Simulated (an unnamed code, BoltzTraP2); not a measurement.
# Band extrema and thermoelectric coefficients of CsLiH2 (invented, alpha-NaFeO2 type), part 3 of 5

Wanted: the gap, valleys, effective masses and constant-relaxation-time transport of CsLiH2 (invented, alpha-NaFeO2 type).

unnamed code; DFT PBEsol, scalar-relativistic, plane waves, PAW.

So far, gap on the ground-state mesh (eV): step 2 (a first look on a coarse mesh) 1.58; step 3 (relaxing cell and atoms) 1.68; step 4 (relaxing cell and atoms, k-mesh 9×9×9, smearing width 0.02 eV) 1.74. The relaxed cell has a = 3.611, c = 19.069 Å (conventional setting).

## Step 5: Tight relaxation

The runs that follow take small differences, which need a base closer to rest than an ordinary relaxation gives.

The input, input.yaml:

```yaml
crystal:
  lattice:
    - [1.8053691439, 1.0423301858, 6.3564384056]
    - [-1.8053691439, 1.0423301858, 6.3564384056]
    - [0.0, -2.0846608978, 6.3564383193]
  atoms:
    - { symbol: Li, position: [1.0, 0.0, 0.0] }
    - { symbol: Cs, position: [0.5, 0.5, 0.5] }
    - { symbol: H, position: [0.2751908427, 0.2751908427, 0.2751908427] }
    - { symbol: H, position: [0.7248091573, 0.7248091573, 0.7248091573] }
kpoints:
  mp_grid: { grid: [9, 9, 9] }
hamiltonian:
  xc: pbesol
scf:
  occupations: { method: fixed }
output:
  forces: true
  stress: true
  eigenvalues: true
  write_density: true
  write_potential: true
  elf: true
  volumetric_format: npy
relax:
  adjacent_minimum: "off"
  f_tol: 0.001
  max_steps: 60
  cell: { stress_tol: 0.01 }
```

The run is started by

```sh
dft run input.yaml --threads 2 --pin off --max-ram 5120MiB --backend cpu --events-out ev --progress --plain --runs-dir out
```

Numbers of over 12 decimals in the logs are rounded to 6 here.

Output:

```text
[...]
Crystal: 4 atoms, lattice volume = 71.769 Å³
Basis set: ecut = 420 eV, 1407 PW (Γ), FFT grids on a1−a2, a2, −a2+a3, exchange–correlation on 50×90×50 points (8 copies of the dense FFT grid, shifted against one another)
Bands: 11, of which v1, the nominal top of the filled ones, is band 7 counted from 1 (6 counted from 0)
Symmetry: 12 space group operations
[...]
k-points: 85 of 729
[...]
SCF iter   1: F=—  HF=-5820.375029 eV  |F-HF|=—  |Δ(HF+E_count)|=         —  Δρ=5.83e-3  dr2=2.84e-2  ethr=1.77e-3  ⟨swp⟩=5.6  Hψ=5483  notcnv=0  defer=162
[...]
SCF iter   6: F=-5820.365303 eV  HF=-5820.365303 eV  |F-HF|=2.17e-9  |Δ(HF+E_count)|=   1.95e-7  Δρ=1.65e-6  dr2=1.17e-9  ethr=7.14e-10  ⟨swp⟩=10.8  Hψ=7504  notcnv=0
SCF 1 converged in 6 iterations: F = -5820.365303 eV  dr2 = 1.17e-9
[...]
relax step   1: F+E_penalty+E_count = -5820.36530317 eV  Δ(F+E_penalty+E_count) = +0.000e0 eV  max|allowed force component| = 9.885e-5 eV/Å  Δτ_max = 0.0000 Å  P = -0.020 GPa  Ω = 71.769 Å³  (6 SCF iters, dr2 threshold 1.00e-7 eV, accepted)
Crystal: 4 atoms, lattice volume = 71.714 Å³
[...]
SCF iter   4: F=-5820.365323 eV  HF=-5820.365323 eV  |F-HF|=1.81e-10  |Δ(HF+E_count)|=  1.51e-10  Δρ=7.51e-7  dr2=2.35e-10  ethr=8.34e-12  ⟨swp⟩=8.5  Hψ=6305  notcnv=0
SCF 2 converged in 4 iterations: F = -5820.365323 eV  dr2 = 2.35e-10
relax step   2: F+E_penalty+E_count = -5820.36532260 eV  Δ(F+E_penalty+E_count) = -1.943e-5 eV  max|allowed force component| = 8.106e-4 eV/Å  Δτ_max = 0.0000 Å  P = -0.005 GPa  Ω = 71.714 Å³  energy of the carried Pulay correction = +1.510e-5 eV  (4 SCF iters, dr2 threshold 1.17e-9 eV, accepted)
Crystal: 4 atoms, lattice volume = 71.678 Å³
[...]
SCF iter   6: F=-5820.365332 eV  HF=-5820.365332 eV  |F-HF|=6.37e-12  |Δ(HF+E_count)|=  1.82e-12  Δρ=1.34e-8  dr2=9.42e-14  ethr=1.00e-12  ⟨swp⟩=5.8  Hψ=4509  notcnv=0
SCF 3 converged in 6 iterations: F = -5820.365332 eV  dr2 = 9.42e-14
relax step   3: F+E_penalty+E_count = -5820.36533248 eV  Δ(F+E_penalty+E_count) = -9.882e-6 eV  max|allowed force component| = 1.531e-3 eV/Å  Δτ_max = 0.0010 Å  P = -0.000 GPa  Ω = 71.678 Å³  energy of the carried Pulay correction = +2.513e-5 eV  (6 SCF iters, rejected (line search))
[...]
relax step   4: F+E_penalty+E_count = -5820.36532920 eV  Δ(F+E_penalty+E_count) = -6.602e-6 eV  max|allowed force component| = 1.072e-4 eV/Å  Δτ_max = 0.0003 Å  P = -0.001 GPa  Ω = 71.693 Å³  energy of the carried Pulay correction = +2.089e-5 eV  (6 SCF iters, accepted)
[...]
SCF iter   5: F=-5820.365307 eV  HF=-5820.365307 eV  |F-HF|=0.00e0  |Δ(HF+E_count)|=  1.82e-11  Δρ=3.98e-8  dr2=1.18e-12  ethr=1.00e-12  ⟨swp⟩=7.5  Hψ=6746  notcnv=0
SCF 5 converged in 5 iterations: F = -5820.365307 eV  dr2 = 1.18e-12
relax step   5: F+E_penalty+E_count = -5820.36530724 eV  Δ(F+E_penalty+E_count) = +2.196e-5 eV  max|allowed force component| = 1.094e-4 eV/Å  Δτ_max = 0.0000 Å  P = -0.001 GPa  Ω = 71.693 Å³  stress off target by 1.81e-3 GPa  SCF on the basis re-selected at this cell (its energy is not comparable with the rows above)  (5 SCF iters)
[...]
SCF converged after 5 iterations
Free energy (F): -5820.365307 eV
[...]
Internal energy: -5820.365307 eV  (E = F + TS)
E sigma→0 (E₀):  -5820.365307 eV
Fermi energy:    3.628817 eV
[...]
--- Forces (eV/Å), atoms counted from 1 ---
  atom   1  Li     0.00000000     0.00000000    -0.00000000
  atom   2  Cs     0.00000000     0.00000000    -0.00000000
  atom   3  H      0.00000000    -0.00000000     0.00010938
  atom   4  H     -0.00000000     0.00000000    -0.00010938
  max |Σ_I F_I| component: 7.23e-20 eV/Å
--- Stress (GPa, compression-positive) ---
       -0.001812      -0.000000       0.000000
       -0.000000      -0.001812      -0.000000
        0.000000      -0.000000      -0.000263
  P = ⅓ Tr σ = -0.0013 GPa (-0.013 kbar)
--- Band table (eV; the first three rows and the last of 85) ---
  k-point 0: bands = [... 3 lower, -3.7636, -3.7636, 0.4356, 3.6218, 5.9578, 9.0867, 9.0867, 11.1310]
  k-point 1: bands = [... 3 lower, -4.2167, -3.8547, 0.6308, 3.5430, 6.4684, 8.3288, 9.4887, 11.1739]
  k-point 2: bands = [... 3 lower, -5.0881, -4.0734, 1.0861, 3.3517, 6.6116, 8.4544, 9.6708, 10.6131]
  k-point 84: bands = [... 3 lower, -4.2150, -3.8549, 1.5887, 2.3094, 6.8959, 8.2909, 9.4594, 10.0333]
--- Relaxed structure (4 steps of the walk, 3 accepted, 1 SCFs on fresh bases) ---
[...]
cell:  # Å, volume = 71.6933 Å³
    - [1.804631, 1.041904, 6.354934]
    - [-1.804631, 1.041904, 6.354934]
    - [0, -2.083808, 6.354933]
  atoms:
    - { symbol: Li, position: [1.0, 5.551115123125783e-17, 5.551115123125783e-17] }
    - { symbol: Cs, position: [0.5, 0.5, 0.5] }
    - { symbol: H, position: [0.275207, 0.275207, 0.275207] }
    - { symbol: H, position: [0.724793, 0.724793, 0.724793] }
```

Run time: 16 s. Hardware: 2 threads of AMD EPYC 7R43, shared host; peak memory 0.45 GiB; 30 s of CPU time.

Little changed from the start: no atom moved by 0.005 Å and no cell edge by 0.1 %.

Numbers from this step:

| Quantity | Value |
| --- | --- |
| pressure | -0.001296 GPa |
| volume per atom | 17.92 Å³ |
| gap on the ground-state mesh | 1.734 eV |
| direct gap on the ground-state mesh | 1.793 eV |

Valence density in the ac plane of the conventional cell at fractional y = 0.333, with atoms of Li and Cs and H within 0.2 Å of it. It is the smooth field of the valence electrons, not physical close to the nuclei.

Ten steps, logarithmic in the rise over the least value, from '0' (0.0 e/Å³) to '9' (4.1 e/Å³), each cell a mean:
```
11111000000000
11221110000011
21112245555543
42123567656666
32123566666665
11111234444432
12221100000001
11111000000000
10000123444321
10001234566532
22222222233222
45554431111123
45554321000123
22222110000001
11221100000001
11111015899610
11111113788510
12221100000001
22332210000011
45555431000123
45554321111123
12222223333322
10001234676532
00000112333221
```
Columns run along a (3.6 Å), rows up along c (19.1 Å), edges of the conventional cell, whose origin can differ from the input's. Atoms in or near the plane, at fractional coordinates: Li at (0.67, 0.33), Cs at (0.67, 0.83), H at (0.67, 0.61), H at (0.67, 0.06).

Electrostatic potential energy in the ac plane of the conventional cell at fractional y = 0.333, with atoms of Li and Cs and H within 0.2 Å of it. With pseudopotentials it is smooth inside the atoms' cores, unlike the true potential.

Ten even steps from '0' (-21 eV) to '9' (9 eV), each cell a mean:
```
99999999999999
99999999999999
89998875444567
67887410000003
78887520000014
99999887656678
99999999999999
99899999999999
99999999878999
99999998413799
88888899999998
54445678888877
65556778888887
88888999999999
99999998888899
99999874111378
99999985322578
99999999888999
88888888888888
64445678888877
65456778888887
88888999989999
99999998302799
99889999999999
```
Columns run along a (3.6 Å; values clipped at the 3rd and 97th percentile), rows up along c (19.1 Å), edges of the conventional cell, whose origin can differ from the input's. Atoms in or near the plane, at fractional coordinates: Li at (0.67, 0.33), Cs at (0.67, 0.83), H at (0.67, 0.61), H at (0.67, 0.06).

ELF in the ac plane of the conventional cell at fractional y = 0.333, with atoms of Li and Cs and H within 0.2 Å of it. It is the smooth field of the valence electrons, not physical close to the nuclei.

Ten even steps from '_' (0.01) to '@' (1.00), each cell a mean:
```
::--====--::..__............
==**####++::..____________..
..........::==****####**++--
++::__..==##%%**==::--**%%%%
++::__..==##%%##++==++##%%##
..::::::..::--==++++++==--::
++##%%##**--..__________..::
::::::::::......::::::......
::______..==##%%@@@@@@@@##++
--..____::**%%@@@@@@@@@@@@##
::::----::..::==++**++==::::
####%%%%##++--__________::==
****####**++--__________::==
..::::::....______________..
==++****++--::__________..::
::::----::..__::**##**--____
--======--..__..==++++::__..
==++++++==--..__________..::
::::::::::..______________..
##########++--..________::++
**######**==::..________..==
....::....::--++######**==::
--..____::**@@@@@@@@@@@@@@%%
..______..--++##%%%%%%##**==
```
Columns run along a (3.6 Å), rows up along c (19.1 Å), edges of the conventional cell, whose origin can differ from the input's. Atoms in or near the plane, at fractional coordinates: Li at (0.67, 0.33), Cs at (0.67, 0.83), H at (0.67, 0.61), H at (0.67, 0.06).

## Step 6: Band mesh and path

A mesh of 18×18×18 points at fixed density shows where the extrema lie and feeds the interpolation.

The input, input.yaml:

```yaml
crystal:
  lattice:
    - [1.804630675, 1.0419038306, 6.3549335335]
    - [-1.804630675, 1.0419038306, 6.3549335335]
    - [0.0, -2.0838081873, 6.3549334472]
  atoms:
    - { symbol: Li, position: [1.0, 0.0, 0.0] }
    - { symbol: Cs, position: [0.5, 0.5, 0.5] }
    - { symbol: H, position: [0.2752069403, 0.2752069403, 0.2752069403] }
    - { symbol: H, position: [0.7247930597, 0.7247930597, 0.7247930597] }
kpoints:
  mp_grid: { grid: [9, 9, 9] }
  band_path:
    path:
      - [[0.0, 0.0, 0.0], [0.5, 0.5, 0.5], [0.81541316, 0.18458684, 0.5]]
      - [[0.5, -0.18458684, 0.18458684], [0.5, 0.0, 0.0], [0.0, 0.0, 0.0], [0.34229342, -0.34229342, 0.0]]
      - [[0.65770658, 0.0, 0.34229342], [0.5, 0.0, 0.5], [0.0, 0.0, 0.0]]
    npoints: 8
hamiltonian:
  xc: pbesol
scf:
  occupations: { method: gaussian, width: 0.01 }
  n_extra_bands: 10
output:
  eigenvalues: true
  boltztrap: { nscf_kmesh: [18, 18, 18] }
checkpoint:
  read: start.run
  write: ck
  compress: false
  write_wavefunctions: false
  write_every: 100000
```

Output:

```text
Warning: checkpoint.read: basis.xc_grid differs: saved 2, current 1 (points along each axis for each point of the dense box; where the key is left out runs that use forces, runs that use the stress, dielectric runs by a finite field, finite-displacement phonons, runs of phonons.displacement_patterns under a GGA or a meta-GGA, phonons by method: dfpt, dielectric runs by the response, runs on support functions, runs on [...]
Warning: checkpoint.read: basis.fft_grid_basis: the saved state records [[1, -1, 0], [0, 1, 0], [0, -1, 1]]; without it this run's FFT boxes would lie on [[1, 0, -1], [0, 1, -1], [0, 0, 1]]; this run lays them on the saved basis, on which the saved density and orbitals are stored
[...]
Crystal: 4 atoms, lattice volume = 71.693 Å³
Basis set: ecut = 420 eV, 1407 PW (Γ), FFT grids on a1−a2, a2, −a2+a3
Bands: 17, of which v1, the nominal top of the filled ones, is band 7 counted from 1 (6 counted from 0)
Symmetry: 12 space group operations
[...]
k-points: 85 of 729
[...]
SCF iter   3: F=-5820.365313 eV  HF=-5820.365313 eV  |F-HF|=1.45e-10  |Δ(HF+E_count)|=  3.10e-10  Δρ=5.90e-7  dr2=2.28e-10  ethr=7.42e-12  ⟨swp⟩=1.0  Hψ=3230  notcnv=0
SCF 1 converged in 3 iterations: F = -5820.365313 eV  dr2 = 2.28e-10
[...]
NSCF: frozen V_eff on 59 k-points
[...]
SCF converged after 3 iterations
Free energy (F): -5820.365313 eV
[...]
Internal energy: -5820.365313 eV  (E = F + TS)
E sigma→0 (E₀):  -5820.365313 eV
Fermi energy:    4.495831 eV
[...]
--- Band table (eV; the first three rows and the last of 85) ---
  k-point 0: bands = [... 3 lower, -3.7636, -3.7636, 0.4356, 3.6218, 5.9578, 9.0867, 9.0867, 11.1310, ... 6 higher]
  k-point 1: bands = [... 3 lower, -4.2167, -3.8547, 0.6308, 3.5430, 6.4684, 8.3288, 9.4887, 11.1739, ... 6 higher]
  k-point 2: bands = [... 3 lower, -5.0881, -4.0734, 1.0861, 3.3517, 6.6116, 8.4544, 9.6708, 10.6131, ... 6 higher]
  k-point 84: bands = [... 3 lower, -4.2150, -3.8549, 1.5886, 2.3094, 6.8959, 8.2909, 9.4594, 10.0333, ... 6 higher]
```

Elapsed: 15 s, on 2 threads; peak memory 0.61 GiB.

The electronic bands at the labelled points (eV, zero at the Fermi level of the run; v1 is the highest filled band, c1 the lowest empty one):

| point | v2 | v1 | c1 | c2 | c3 | c4 |
| --- | --- | --- | --- | --- | --- | --- |
| Γ | -4.06 | -0.87 | 1.46 | 4.59 | 4.59 | 6.63 |
| halfway | -3.69 | -1.49 | 1.74 | 4.58 | 4.58 | 6.25 |
| T | -2.94 | -2.43 | 1.95 | 4.57 | 4.57 | 6.20 |
| halfway | -2.71 | -1.45 | 2.70 | 3.79 | 3.88 | 3.92 |
| H2 | -1.87 | -1.57 | 2.56 | 2.96 | 3.64 | 4.34 |
| jump to H0 | -1.87 | -1.57 | 2.56 | 2.96 | 3.64 | 4.34 |
| halfway | -2.37 | -1.14 | 1.79 | 2.85 | 3.07 | 5.62 |
| L | -2.74 | -0.88 | 0.87 | 2.03 | 4.05 | 5.52 |
| halfway | -3.28 | -1.19 | 1.95 | 4.06 | 4.99 | 6.18 |
| Γ | -4.06 | -0.87 | 1.46 | 4.59 | 4.59 | 6.63 |
| halfway | -3.01 | -1.35 | 2.67 | 3.69 | 4.11 | 5.61 |
| S0 | -1.73 | -1.72 | 2.56 | 2.87 | 3.62 | 4.69 |
| jump to S2 | -1.73 | -1.72 | 2.56 | 2.87 | 3.62 | 4.69 |
| halfway | -1.90 | -1.78 | 1.70 | 3.76 | 3.77 | 4.29 |
| F | -2.06 | -1.83 | 0.80 | 3.48 | 4.12 | 4.97 |
| halfway | -3.12 | -1.40 | 2.05 | 4.30 | 4.37 | 6.23 |
| Γ | -4.06 | -0.87 | 1.46 | 4.59 | 4.59 | 6.63 |

The electronic bands as a text plot (rows in eV, shown from -4.1 to 4.8 only; labels by their first letter):

```
    4.6 |++++++  +   +  +        +   ++++      +++++ +   +     ++
    4.2 |     +    ++  +      +++    ++ +   +++++   + +++  ++  +
    3.9 |         +   + ++   +    +++               ++    +   +
    3.5 |      ++  +++ +   ++    +       ++ +    +++ +++++   +
    3.1 |        + ++ +   +                + ++   ++
    2.8 |      ++ ++++ ++++    ++          +++++++
    2.4 |             ++ + +  +    +     ++     ++++         +
    2.0 |   +++             ++    + +                      ++ +
    1.7 |+++              +      +   ++ +           +     +    +
    1.3 |                  ++  ++      +             +   +      +
    0.9 |                    ++                       +++
    0.6 |
    0.2 |
   -0.2 |
   -0.6 |
   -0.9 |*           *     ****    ********                   ***
   -1.3 | *       *** *  **    ****        **              ***
   -1.7 |  *     *     **                    *********** **
   -2.0 |   *  **     ** *                     *    *****
   -2.4 |    **      *    **                 **          *
   -2.8 |    ********       *****                         *
   -3.1 |   *                    **         *              **
   -3.5 |                          *       *                 *
   -3.9 |***                        *******                   ***
         Γ   T        H|H    L         Γ         S|S   F        Γ
```

On this path the gap is indirect, 1.67 eV, with the valence top at Γ and the conduction bottom at F. The least direct gap is 1.75 eV.

## Step 7: Search between mesh points

An extremum need not lie on a mesh point. Small steps around each candidate give slope and curvature, and a Newton step moves towards the true extremum.

input.yaml, the sections that differ from step 6:

```yaml
kpoints:
  mp_grid: { grid: [9, 9, 9] }
output:
  eigenvalues: true
  eigenstates:
    kpoints:
      - [0.111111111, 0.111111111, -0.444444444]
      - [0.127362735, 0.094859487, -0.444444444]
      - [0.120493989, 0.120493989, -0.463210205]
      - [0.168340545, 0.168340545, -0.387215011]
      - [0.129237442, 0.106254174, -0.457713841]
      - [0.115968048, 0.092984781, -0.431175048]
      - [0.163070066, 0.140086798, -0.403977124]
      - [0.082135424, 0.059152156, -0.484911765]
      - [0.158213129, 0.158213129, -0.417246521]
      - [0.077278487, 0.077278487, -0.498181162]
      - [0.094859487, 0.127362735, -0.444444444]
      - [0.101728233, 0.101728233, -0.425678684]
      - [0.053881677, 0.053881677, -0.501673878]
      - [0.092984781, 0.115968048, -0.431175048]
      - [0.106254174, 0.129237442, -0.457713841]
      - [0.059152156, 0.082135424, -0.484911765]
      - [0.140086798, 0.163070066, -0.403977124]
      - [0.064009094, 0.064009094, -0.471642368]
      - [0.144943735, 0.144943735, -0.390707727]
# crystal, hamiltonian, scf, checkpoint: as in step 6
```

Output:

```text
[...]
Crystal: 4 atoms, lattice volume = 71.693 Å³
Basis set: ecut = 420 eV, 1407 PW (Γ), FFT grids on a1−a2, a2, −a2+a3
Bands: 17, of which v1, the nominal top of the filled ones, is band 7 counted from 1 (6 counted from 0)
Symmetry: 12 space group operations
[...]
k-points: 85 of 729
[...]
SCF iter   3: F=-5820.365313 eV  HF=-5820.365313 eV  |F-HF|=1.45e-10  |Δ(HF+E_count)|=  3.10e-10  Δρ=5.90e-7  dr2=2.28e-10  ethr=7.42e-12  ⟨swp⟩=1.0  Hψ=3230  notcnv=0
SCF 1 converged in 3 iterations: F = -5820.365313 eV  dr2 = 2.28e-10
[...]
SCF converged after 3 iterations
Free energy (F): -5820.365313 eV
[...]
Internal energy: -5820.365313 eV  (E = F + TS)
E sigma→0 (E₀):  -5820.365313 eV
Fermi energy:    4.495831 eV
[...]
--- Band table (eV; the first three rows and the last of 85) ---
  k-point 0: bands = [... 3 lower, -3.7636, -3.7636, 0.4356, 3.6218, 5.9578, 9.0867, 9.0867, 11.1310, ... 6 higher]
  k-point 1: bands = [... 3 lower, -4.2167, -3.8547, 0.6308, 3.5430, 6.4684, 8.3288, 9.4887, 11.1739, ... 6 higher]
  k-point 2: bands = [... 3 lower, -5.0881, -4.0734, 1.0861, 3.3517, 6.6116, 8.4544, 9.6708, 10.6131, ... 6 higher]
  k-point 84: bands = [... 3 lower, -4.2150, -3.8549, 1.5886, 2.3094, 6.8959, 8.2909, 9.4594, 10.0333, ... 6 higher]
```

Elapsed: 3.6 s, on 2 threads; peak memory 0.41 GiB.

## Step 8: Search between mesh points

input.yaml, the sections that differ from step 7:

```yaml
output:
  eigenvalues: true
  eigenstates:
    kpoints:
      - [0.123087165, 0.123087165, -0.436617863]
      - [0.128504373, 0.117669957, -0.436617863]
      - [0.126214791, 0.126214791, -0.442873117]
      - [0.142163643, 0.142163643, -0.417541386]
      - [0.129129275, 0.121468186, -0.441040996]
      - [0.124706144, 0.117045054, -0.432194731]
      - [0.140406816, 0.132745727, -0.423128757]
      - [0.113428602, 0.105767513, -0.45010697]
      - [0.138787837, 0.138787837, -0.427551889]
      - [0.111809623, 0.111809623, -0.454530102]
      - [0.117669957, 0.128504373, -0.436617863]
      - [0.119959539, 0.119959539, -0.43036261]
      - [0.104010687, 0.104010687, -0.455694341]
      - [0.117045054, 0.124706144, -0.432194731]
      - [0.121468186, 0.129129275, -0.441040996]
      - [0.105767513, 0.113428602, -0.45010697]
      - [0.132745727, 0.140406816, -0.423128757]
      - [0.107386492, 0.107386492, -0.445683838]
      - [0.134364706, 0.134364706, -0.418705624]
# crystal, kpoints, hamiltonian, scf, checkpoint: as in step 7
```

Output:

```text
[...]
Crystal: 4 atoms, lattice volume = 71.693 Å³
Basis set: ecut = 420 eV, 1407 PW (Γ), FFT grids on a1−a2, a2, −a2+a3
Bands: 17, of which v1, the nominal top of the filled ones, is band 7 counted from 1 (6 counted from 0)
Symmetry: 12 space group operations
[...]
k-points: 85 of 729
[...]
--- Band table (eV; the first three rows and the last of 85) ---
  k-point 0: bands = [... 3 lower, -3.7636, -3.7636, 0.4356, 3.6218, 5.9578, 9.0867, 9.0867, 11.1310, ... 6 higher]
  k-point 1: bands = [... 3 lower, -4.2167, -3.8547, 0.6308, 3.5430, 6.4684, 8.3288, 9.4887, 11.1739, ... 6 higher]
  k-point 2: bands = [... 3 lower, -5.0881, -4.0734, 1.0861, 3.3517, 6.6116, 8.4544, 9.6708, 10.6131, ... 6 higher]
  k-point 84: bands = [... 3 lower, -4.2150, -3.8549, 1.5886, 2.3094, 6.8959, 8.2909, 9.4594, 10.0333, ... 6 higher]
[key lines of the parts left out:]
SCF converged after 3 iterations
Free energy (F): -5820.365313 eV
Fermi energy:    4.495831 eV
```

Run time: 3.3 s. Hardware: 2 threads; peak memory 0.43 GiB; 6 s of CPU time.

[end of part 3 of 5]

[Launcher and loader lines and one remark on files are left out of these logs.]

[Logs are printed without paths, hosts, clocks, repeated set-up lines and the standing remarks that a program may print on its own settings, such as how far it seeks lower states.]

[Hosts, paths, dates, database ids (printed as entryN), source tags and the programs' standing remarks are cut or masked in the printed files.]
